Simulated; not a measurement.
# 1T-IrSeTe bilayer (AA) in a perpendicular field

What dipole does a perpendicular field induce in the 1T-IrSeTe bilayer (AA)? A positive field points along +c.

Program: an electronic-structure code. Level of theory: plane-wave DFT, LDA, built-in PAW, in the first sound run; inputs show where later runs differ. Results are calculated unless marked as measured.

**1. Starting point**

The cell holds 6 atoms: 2 Te, 2 Ir and 2 Se. Its edges and angles: a = 3.685 Å, b = 3.685 Å, c = 49.006 Å, α = 90.0°, β = 90.0°, γ = 120.0°. Regions: layer 1: 1T-IrSeTe, 3 atoms (1 Te, 1 Ir and 1 Se); layer 2: 1T-IrSeTe, 3 atoms (1 Te, 1 Ir and 1 Se). Vacuum lies along c.

**2. Relaxation**

The starting cell is a guess, so the in-plane lattice and the atoms are relaxed first, with the slab cut off from its images along the normal.

The input, input.yaml:

```yaml
crystal:
  lattice:
    - [3.685307, 0.0, 0.0]
    - [-1.8426535, 3.1915694827, 0.0]
    - [0.0, 0.0, 49.005658035]
  atoms:
    - { symbol: Te, position: [0.6666666667, 0.3333333333, 0.4081161401] }
    - { symbol: Ir, position: [0.0, 0.0, 0.4409967182], spin: 1.0 }
    - { symbol: Se, position: [0.3333333333, 0.6666666667, 0.4673507088] }
    - { symbol: Te, position: [0.6666666667, 0.3333333333, 0.5326492912] }
    - { symbol: Ir, position: [0.0, 0.0, 0.5655298693], spin: -1.0 }
    - { symbol: Se, position: [0.3333333333, 0.6666666667, 0.5918838599] }
  periodic: [true, true, false]
magnetization:
  spin_polarized: true
kpoints:
  mp_grid: { grid: [12, 12, 1] }
hamiltonian:
  xc: lda
scf:
  occupations: { method: fermi_dirac, width: 0.05 }
  convergence: { dr2_threshold: 1.0e-09 }
relax:
  f_tol: 0.004
  max_steps: 90
  cell: {}
output:
  write_potential: true
  write_density: true
  volumetric_format: npy
```

Command:

```sh
dft run input.yaml --threads 4 --pin off --max-ram 12288MiB --backend cpu --events-out ev --progress --plain --runs-dir out
```

Numbers of over 12 decimals in the logs are rounded to 6 here.

Output:

```text
Warning: relax.cell: scf.convergence.dr2_threshold = 1e-9 eV is looser than the 1.66106041556e-10 eV advised for a relaxation that steers and ends on the stress (1e-10 eV for each atom of the cell: 6, times the square of relax.cell.stress_2d_tol = 0.05 N/m over 19.0 Å (the atoms' height at the walk's start and 5 Å past either face), 2.631e-2 GPa, over a crystal's default 0.05). What an SCF threshold leaves in a stress goes as its square root, and in the free energy as the threshold itself, and one threshold admits the most on a small cell: [figures from the program's tests cut] Set scf.convergence.dr2_threshold to 1.66106041556e-10 eV or tighter. [rest of the remark cut]
Engine: dft, x86_64-unknown-linux-gnu
Pseudopotentials: kind: paw
Pseudopotential: Te, paw, valence charge 16, recommended cutoff 420 eV (normal), Te.paw
Pseudopotential: Ir, paw, valence charge 17, recommended cutoff 420 eV (normal), Ir.paw
Pseudopotential: Se, paw, valence charge 16, recommended cutoff 420 eV (normal), Se.paw
Functional definition: SPW92
  exchange = slater_x
  correlation = pw_c
Crystal: 6 atoms, lattice volume = 576.400 Å³
Basis set: ecut = 420 eV, 11299 PW (Γ)
Bands: 60, of which v1, the nominal top of the filled ones, is band 49 counted from 1 (48 counted from 0)
Symmetry: 6 space group operations
Space group: P3m1 (ITA 156), of the structure as read, at distance tolerance 8.3e-5 Å
Magnetic group: BNS 156.49 (UNI 1279), of the structure as read, at distance tolerance 8.3e-5 Å
k-points: 19 of 144 (time reversal used)
Non-local potential: Te, projectors of the file, l = 0: 2, l = 1: 2, l = 2: 2, l = 3: 2
Non-local potential: Ir, projectors of the file, l = 0: 3, l = 1: 2, l = 2: 2, l = 3: 1
Non-local potential: Se, projectors of the file, l = 0: 2, l = 1: 2, l = 2: 3, l = 3: 1
PAW form: soft (Blöchl's): semilocal exchange-correlation on the pseudo side does not see the compensation charge
PAW frozen core: Te, regenerated for the run's functional, and the local potential with it (the file was generated under x = pbe(κ = 0.804, μ = 0.219515), c = pbe(β = 0.066725))
PAW frozen core: Ir, regenerated for the run's functional, and the local potential with it (the file was generated under x = pbe(κ = 0.804, μ = 0.219515), c = pbe(β = 0.066725))
PAW frozen core: Se, regenerated for the run's functional, and the local potential with it (the file was generated under x = pbe(κ = 0.804, μ = 0.219515), c = pbe(β = 0.066725))
PAW one-centre angular grid: Te, 590 points (default); XC on 64 Gauss nodes
PAW one-centre angular grid: Ir, 590 points (default); XC on 64 Gauss nodes
PAW one-centre angular grid: Se, 590 points (default); XC on 64 Gauss nodes
Initial density: superposition of atomic densities (neutral atoms: chi_scale 0, normalization atom)
Starting moments: Σ|m| = 2 μB on 2 of 6 sites
Starting magnetic order: compensated ferrimagnet; no operation exchanges its spin sublattices
Initial wavefunctions: pseudopotential atomic-orbital guess
Functional: x = slater, c = lda
SCF iter   1: F=—  HF=-47747.020265 eV  |F-HF|=—  |Δ(HF+E_count)|=         —  Δρ=1.09e-2 (↑1.06e-2 ↓1.09e-2)  dr2=3.07e0  dr2_m=1.23e-1  M=-0.149 μB ∫|m|=1.280 μB  β_m=0.30  ethr=3.10e-3  ⟨swp⟩=14.3  Hψ=13507  notcnv=0  defer=72
Mixer restart at iter 1: flushing history
preconditioner: auto → LDOS  [metal: Δε(μ)=0.017 eV  Ē_g=9.080 eV  σ=0.050 eV  W_gap=0.09  n_scr=72 (ndim 8)  ℏωp=10.0 eV  f_vac=0.738  D(μ)=5.76/eV (n_scr^D=20)]
spin=Collinear: LDOS preconditioning applied to the charge; magnetization (m = ρ↑ − ρ↓) channel mixes plain (no charge-response kernel on spin).
SCF iter   2: F=—  HF=-47747.431997 eV  |F-HF|=—  |Δ(HF+E_count)|=   4.12e-1  Δρ=8.03e-3 (↑7.79e-3 ↓8.03e-3)  dr2=1.35e0  dr2_m=9.18e-2  M=-0.147 μB ∫|m|=1.113 μB  β_m=0.59  ethr=3.10e-3  ⟨swp⟩=2.9  Hψ=3389  notcnv=0  defer=182
SCF iter   3: F=—  HF=-47748.243496 eV  |F-HF|=—  |Δ(HF+E_count)|=   8.11e-1  Δρ=2.60e-3 (↑2.54e-3 ↓2.60e-3)  dr2=3.82e-2  dr2_m=2.89e-2  M=-0.112 μB ∫|m|=0.564 μB  β_m=0.68  ethr=1.38e-3  ⟨swp⟩=3.7  Hψ=4018  notcnv=0  defer=182
SCF iter   4: F=—  HF=-47748.345175 eV  |F-HF|=—  |Δ(HF+E_count)|=         —  Δρ=2.94e-3 (↑2.82e-3 ↓2.94e-3)  dr2=1.25e-2  dr2_m=4.29e-2  M=-0.032 μB ∫|m|=0.106 μB  β_m=0.68  ethr=3.90e-5  ⟨swp⟩=3.4  Hψ=5516  notcnv=0  defer=182
SCF iter   5: F=—  HF=-47748.337212 eV  |F-HF|=—  |Δ(HF+E_count)|=   7.96e-3  Δρ=9.04e-4 (↑9.04e-4 ↓8.98e-4)  dr2=9.01e-4  dr2_m=4.15e-3  M=-0.015 μB ∫|m|=0.040 μB  β_m=0.83  ethr=1.28e-5  ⟨swp⟩=3.0  Hψ=3580  notcnv=0  defer=182
SCF iter   6: F=—  HF=-47748.336572 eV  |F-HF|=—  |Δ(HF+E_count)|=   6.40e-4  Δρ=7.98e-5 (↑7.98e-5 ↓6.30e-5)  dr2=1.60e-4  dr2_m=1.47e-5  M=-0.003 μB ∫|m|=0.005 μB  β_m=0.84  ethr=9.19e-7  ⟨swp⟩=3.2  Hψ=4947  notcnv=0  defer=182
SCF iter   7: F=—  HF=-47748.336573 eV  |F-HF|=—  |Δ(HF+E_count)|=   1.30e-6  Δρ=3.38e-5 (↑3.03e-5 ↓3.38e-5)  dr2=2.37e-5  dr2_m=2.19e-6  M=-0.001 μB ∫|m|=0.001 μB  β_m=0.77  ethr=1.63e-7  ⟨swp⟩=3.7  Hψ=5141  notcnv=0  defer=182
SCF iter   8: F=—  HF=-47748.336575 eV  |F-HF|=—  |Δ(HF+E_count)|=   1.33e-6  Δρ=1.05e-5 (↑1.05e-5 ↓9.18e-6)  dr2=3.11e-6  dr2_m=2.17e-7  M=-0.000 μB ∫|m|=0.001 μB  β_m=0.72  ethr=2.42e-8  ⟨swp⟩=3.0  Hψ=4600  notcnv=0  defer=182
SCF iter   9: F=—  HF=-47748.336576 eV  |F-HF|=—  |Δ(HF+E_count)|=   1.25e-6  Δρ=2.78e-6 (↑2.78e-6 ↓2.53e-6)  dr2=3.13e-7  dr2_m=1.34e-8  M=-0.000 μB ∫|m|=0.000 μB  β_m=0.71  ethr=3.17e-9  ⟨swp⟩=4.0  Hψ=5257  notcnv=0  defer=182
SCF iter  10: F=—  HF=-47748.336576 eV  |F-HF|=—  |Δ(HF+E_count)|=   1.69e-7  Δρ=7.71e-7 (↑7.71e-7 ↓6.70e-7)  dr2=2.23e-8  dr2_m=1.03e-9  M=-0.000 μB ∫|m|=0.000 μB  β_m=0.68  ethr=3.20e-10  ⟨swp⟩=2.4  Hψ=3789  notcnv=0  defer=182
SCF iter  11: F=—  HF=-47748.336576 eV  |F-HF|=—  |Δ(HF+E_count)|=   7.69e-9  Δρ=2.98e-7 (↑2.98e-7 ↓2.29e-7)  dr2=2.85e-9  dr2_m=8.57e-11  M=0.000 μB ∫|m|=0.000 μB  β_m=0.65  ethr=2.28e-11  ⟨swp⟩=3.4  Hψ=4674  notcnv=0  defer=182
SCF iter  12: F=—  HF=-47748.336576 eV  |F-HF|=—  |Δ(HF+E_count)|=   5.30e-9  Δρ=1.30e-7 (↑1.30e-7 ↓1.19e-7)  dr2=3.68e-10  dr2_m=3.31e-11  M=0.000 μB ∫|m|=0.000 μB  β_m=0.73  ethr=2.91e-12  ⟨swp⟩=3.1  Hψ=3868  notcnv=0  defer=182
SCF iter  13: F=-47748.336576 eV  HF=-47748.336576 eV  |F-HF|=8.80e-10  |Δ(HF+E_count)|=   1.83e-9  Δρ=3.59e-8 (↑3.59e-8 ↓3.59e-8)  dr2=6.95e-11  dr2_m=2.24e-12  M=0.000 μB ∫|m|=0.000 μB  ethr=1.00e-12  ⟨swp⟩=7.8  Hψ=13806  notcnv=0
[...]
Initial wavefunctions: pseudopotential atomic-orbital guess (no wavefunctions were taken with the density)
iter 1 solved again at ethr=2.68e-7 eV; its pass at ethr=3.10e-3 eV (dr2=2.63e-4 eV) is discarded
SCF iter   1: F=—  HF=-47748.668329 eV  |F-HF|=—  |Δ(HF+E_count)|=         —  Δρ=1.40e-4 (↑1.40e-4 ↓1.40e-4)  dr2=1.24e-5  dr2_m=6.91e-12  M=-0.000 μB ∫|m|=0.000 μB  β_m=0.65  ethr=2.68e-7  ⟨swp⟩=6.9  Hψ=23368  notcnv=0  defer=4
preconditioner: auto → LDOS  [metal: Δε(μ)=0.028 eV  Ē_g=9.086 eV  σ=0.050 eV  W_gap=0.14  n_scr=24 (ndim 8)  ℏωp=9.8 eV  f_vac=0.767  D(μ)=4.75/eV (n_scr^D=18)]
spin=Collinear: LDOS preconditioning applied to the charge; magnetization (m = ρ↑ − ρ↓) channel mixes plain (no charge-response kernel on spin).
SCF iter   2: F=—  HF=-47748.673501 eV  |F-HF|=—  |Δ(HF+E_count)|=   5.17e-3  Δρ=4.91e-5 (↑4.91e-5 ↓4.91e-5)  dr2=1.48e-6  dr2_m=1.36e-12  M=-0.000 μB ∫|m|=0.000 μB  β_m=0.59  ethr=1.26e-8  ⟨swp⟩=4.3  Hψ=5544  notcnv=0  defer=10
SCF iter   3: F=—  HF=-47748.674940 eV  |F-HF|=—  |Δ(HF+E_count)|=   1.44e-3  Δρ=9.62e-6 (↑9.62e-6 ↓9.62e-6)  dr2=2.60e-7  dr2_m=1.58e-13  M=-0.000 μB ∫|m|=0.000 μB  β_m=0.69  ethr=1.51e-9  ⟨swp⟩=3.8  Hψ=4490  notcnv=0  defer=28
SCF iter   4: F=—  HF=-47748.675116 eV  |F-HF|=—  |Δ(HF+E_count)|=   1.76e-4  Δρ=1.07e-6 (↑1.07e-6 ↓1.07e-6)  dr2=3.57e-8  dr2_m=3.64e-14  M=-0.000 μB ∫|m|=0.000 μB  β_m=0.72  ethr=2.65e-10  ⟨swp⟩=3.6  Hψ=4333  notcnv=0  defer=42
SCF iter   5: F=—  HF=-47748.675125 eV  |F-HF|=—  |Δ(HF+E_count)|=   9.14e-6  Δρ=1.36e-7 (↑1.36e-7 ↓1.36e-7)  dr2=1.50e-9  dr2_m=2.51e-14  M=-0.000 μB ∫|m|=0.000 μB  β_m=0.76  ethr=3.64e-11  ⟨swp⟩=3.0  Hψ=3582  notcnv=0  defer=48
iter 6 met the thresholds in force, and the SCF goes on: an eigenvalue changes by 0.83 meV, over its tolerance of 0.06 meV (output.eigenvalues, Limitations)
SCF iter   6: F=-47748.675125 eV  HF=-47748.675125 eV  |F-HF|=4.22e-8  |Δ(HF+E_count)|=   1.45e-8  Δρ=6.92e-8 (↑6.92e-8 ↓6.91e-8)  dr2=2.20e-10  dr2_m=4.85e-15  M=0.000 μB ∫|m|=0.000 μB  β_m=0.71  ethr=1.02e-12  ⟨swp⟩=21.2  Hψ=20659  notcnv=0
SCF iter   7: F=-47748.675125 eV  HF=-47748.675125 eV  |F-HF|=5.09e-10  |Δ(HF+E_count)|=   4.22e-8  Δρ=2.28e-8 (↑2.28e-8 ↓2.27e-8)  dr2=4.09e-11  dr2_m=8.93e-16  M=0.000 μB ∫|m|=0.000 μB  ethr=1.00e-12  ⟨swp⟩=7.9  Hψ=12626  notcnv=0
the starting moments were not kept: the SCF closed with an absolute magnetisation of 1.8e-8 μB, where they sum to 2 μB in size (2 sites). That is at most 0.1 of that sum. Measured as dr2_m measures the in/out step, that magnetisation stands 1.5e-17 eV from none, at or under the dr2_threshold of 1.0e-9 eV: it is no larger than a step whose dr2_m would equal this threshold.
SCF 9 converged in 7 iterations: F = -47748.675125 eV  dr2 = 4.09e-11
relax step   9: F+E_penalty+E_count = -47748.67512519 eV  Δ(F+E_penalty+E_count) = -1.423e-3 eV  max|allowed force component| = 1.394e-3 eV/Å  Δτ_max = 0.0000 Å  P = -0.005 N/m  Ω = 602.293 Å³  fix = [c, alpha, beta]  reactions: c -0.000 N/m  stress off target by 4.58e-3 N/m on what of the cell is left free  SCF on the basis re-selected at this cell (its energy is not comparable with the rows above)  (7 SCF iters)
basis re-selected at this cell: Δ(F+E_penalty+E_count) = -1.423e-3 eV, ΔP = -0.004 N/m vs the last step (what re-selecting the basis moved, of the pressure what is left beyond the Pulay correction that the steps carried, after the strain that the cell walked since its last selection, with what the two solves' SCF thresholds leave and, on support functions, any second-order correction that the steps lacked; it is no measure of the basis error at this ecutwfc). The dense FFT grid was sized anew with the basis: this SCF ran on 27×27×360 points, the steps before it on 25×25×360, so part of this shift can come from that change (see relax.cell in the input reference). [rest of the remark cut]
WARN: The output density's exchange-correlation potential varies sharply where the density is thin. Do not read a vacuum level from v_tot or v_xc, or from such a field of the output density. On a cell that repeats whose density bears no net charge and no dipole along the vacuum's axis use v_es (v_loc + v_h of the components); under efield.dipole_correction with no amplitude use v_es + v_field, which holds any externa [...]
SCF converged after 7 iterations
an eigenvalue changed by more than its tolerance at an iteration that met the thresholds in force, so the SCF went on 1 time: the last check found none over its tolerance
Magnetization: 0.0000 μB (49.0000 up, 49.0000 down)
Absolute magnetization: 0.0000 μB (∫|ρ↑−ρ↓|, with the PAW one-centre terms)
Spin contamination: 0.0000 ħ² per cell (⟨S²⟩ above its minimum at these occupations)
Per-site moments (μB) at R_I (Å): [(-1.558213201291329e-9, 1.077297), (1.7847550484567062e-9, 1.027885), (-3.25151673801188e-10, 1.027885), (-1.2127142301518177e-10, 1.086194), (1.2054520305884914e-9, 1.017666), (-1.6851874168508987e-9, 1.017666)]
Free energy (F): -47748.675125 eV
Harris-Foulkes:  -47748.675125 eV  (|F-HF|=5.09e-10)
Internal energy: -47748.637119 eV  (E = F + TS)
E sigma→0 (E₀):  -47748.656122 eV
Entropy (-TS):   -0.038006 eV (-6.334 meV/atom)
Fermi energy:    -5.132206 eV
--- Per-component energies (eV) ---
  E_band       = -3361.456229
  E_kinetic    = 1856.823598
  E_local      = -648801.906422  (includes V_loc(G=0)·N_el)
  E_nonlocal   = -1622.369030
  E_hartree    = 323518.569392
  E_xc         = -989.434019
  E_vxc        = -1008.821121  (∫ρ·V_xc dr)
  E_paw        = -30585.316841  (= ΣΔE_a)
  E_vpaw       = -822.321258  (= ΣTr[D̂ρ^β])
  E_aug_tail   = -0.001461  (compensation charges beyond the density's cutoff)
  E_ewald      = 308868.382413
  E_core_change = 6.615251  (= ΣΔE_core)
  E_smearing   = -0.038006  (= −TS)
  E_closure    = -0.000000  (closes the sum)
  Σ components = -47748.675125   (vs F -47748.675125, Δ=0.00e0)
--- Forces (eV/Å), atoms counted from 1 ---
  atom   1  Te     0.00000000     0.00000000    -0.00016740
  atom   2  Ir    -0.00000000    -0.00000000     0.00036944
  atom   3  Se     0.00000000     0.00000000     0.00035262
  atom   4  Te     0.00000000     0.00000000     0.00136876
  atom   5  Ir     0.00000000     0.00000000    -0.00033311
  atom   6  Se     0.00000000     0.00000000    -0.00135430
  max |Σ_I F_I| component: 2.36e-4 eV/Å
--- 2D stress c σ (N/m, compression-positive) ---
       -0.004582       0.000000       0.000000
        0.000000      -0.004582      -0.000000
        0.000000      -0.000000      -0.000000
  P = ½ c Tr σ = -0.0046 N/m
--- Band table (eV; the first three rows and the last of 38) ---
  k-point 0 ↑: bands = [... 45 lower, -5.4415, -5.4415, -5.0368, -5.0368, -4.4754, -2.0559, -2.0559, -1.4011, ... 7 higher]
  k-point 1 ↑: bands = [... 45 lower, -5.4905, -5.3831, -4.9883, -4.9783, -4.1083, -2.6728, -2.2441, -2.0589, ... 7 higher]
  k-point 2 ↑: bands = [... 45 lower, -5.6176, -5.3624, -4.9584, -4.9381, -4.3458, -3.0742, -2.8129, -2.5538, ... 7 higher]
  k-point 18 ↓: bands = [... 45 lower, -6.7494, -6.1419, -5.7876, -5.6995, -5.3822, -3.9559, -2.9786, -2.9285, ... 7 higher]
  the weakly bound empty levels are not read free of the cell's end (no_gap_told)
--- Relaxed structure (8 steps of the walk, 8 accepted, 1 SCFs on fresh bases) ---
  F+E_penalty+E_count = -47748.67512519 eV   max|allowed force component| = 1.394e-3 eV/Å   (the final SCF, on the basis selected at the relaxed cell)
  cell:  # Å, volume = 602.2927 Å³
    - [3.767171, 0, 0]
    - [-1.883586, 3.262466, 0]
    - [0, 0, 49.005658035]
  atoms:
    - { symbol: Te, position: [0.666667, 0.333333, 0.421347] }
    - { symbol: Ir, position: [1.939046743797002e-17, 0, 0.450847] }
    - { symbol: Se, position: [0.333333, 0.666667, 0.475662] }
    - { symbol: Te, position: [0.666667, 0.333333, 0.524777] }
    - { symbol: Ir, position: [-2.0597194615173005e-17, 0, 0.555066] }
    - { symbol: Se, position: [0.333333, 0.666667, 0.578827] }
```

It took 4.2 min on 4 threads of Intel Xeon Platinum 8375C at 2.90GHz (Ice Lake), shared host; peak memory 1.8 GiB; 16 min of CPU time.

The steps of the relaxation:

```csv
step,energy less that of the first step (eV),largest force component (eV/Å),volume (Å³)
1,0.0000,0.7890,576.40
2,-0.0506,0.8233,575.84
3,-0.2226,0.1327,582.20
4,-0.3069,0.2943,588.63
5,-0.3245,0.3727,603.07
6,-0.3366,0.0588,603.63
7,-0.3369,0.0547,601.99
8,-0.3371,0.0012,602.29
9*,-0.3385,0.0014,602.29
```

Relaxation steps marked * repeat the geometry before them on a plane-wave basis chosen anew for their cell, so energy and pressure can jump there.

The run keeps the 6 symmetry operations that it works with, so distortions that break them were not tested.

```csv
cell as run,before,after,change
a (Å),3.685,3.767,+2.2 %
b (Å),3.685,3.767,+2.2 %
```

The atoms that moved most (Å, along periodic axes as changes of fractional coordinates times the final cell, across vacuum about the mean position):

```csv
atom,dx,dy,dz,length
Te1,0.000,0.000,0.648,0.648
Se6,0.000,0.000,-0.640,0.640
Ir5,0.000,0.000,-0.513,0.513
Ir2,0.000,0.000,0.483,0.483
Se3,0.000,0.000,0.407,0.407
Te4,0.000,0.000,-0.386,0.386
```

Final coordinates:

```xyz
6
Lattice="3.7672 0.0000 0.0000 -1.8836 3.2625 0.0000 0.0000 0.0000 49.0057" Properties=species:S:1:pos:R:3
Te    1.8836    1.0875   20.6484
Ir    0.0000    0.0000   22.0941
Se    0.0000    2.1750   23.3101
Te    1.8836    1.0875   25.7171
Ir    0.0000    0.0000   27.2014
Se    0.0000    2.1750   28.3658
```

Numbers from this step:

* energy at zero smearing: -47748.6561 eV

The lattice constant a goes from 3.685 to 3.767 Å.

(Part 1 of 3 ends here.)

[Logs are printed without paths, hosts, clocks, repeated set-up lines and the standing remarks that a program may print on its own settings, such as how far it seeks lower states.]

[Hosts, paths, dates, database ids (printed as entryN), source tags and the programs' standing remarks are cut or masked in the printed files.]

[Maps of the electrostatic potential energy from the program leave out the sawtooth potential of an applied field or a dipole correction, so their vacuum need not be flat; planar profiles and work functions include it.]
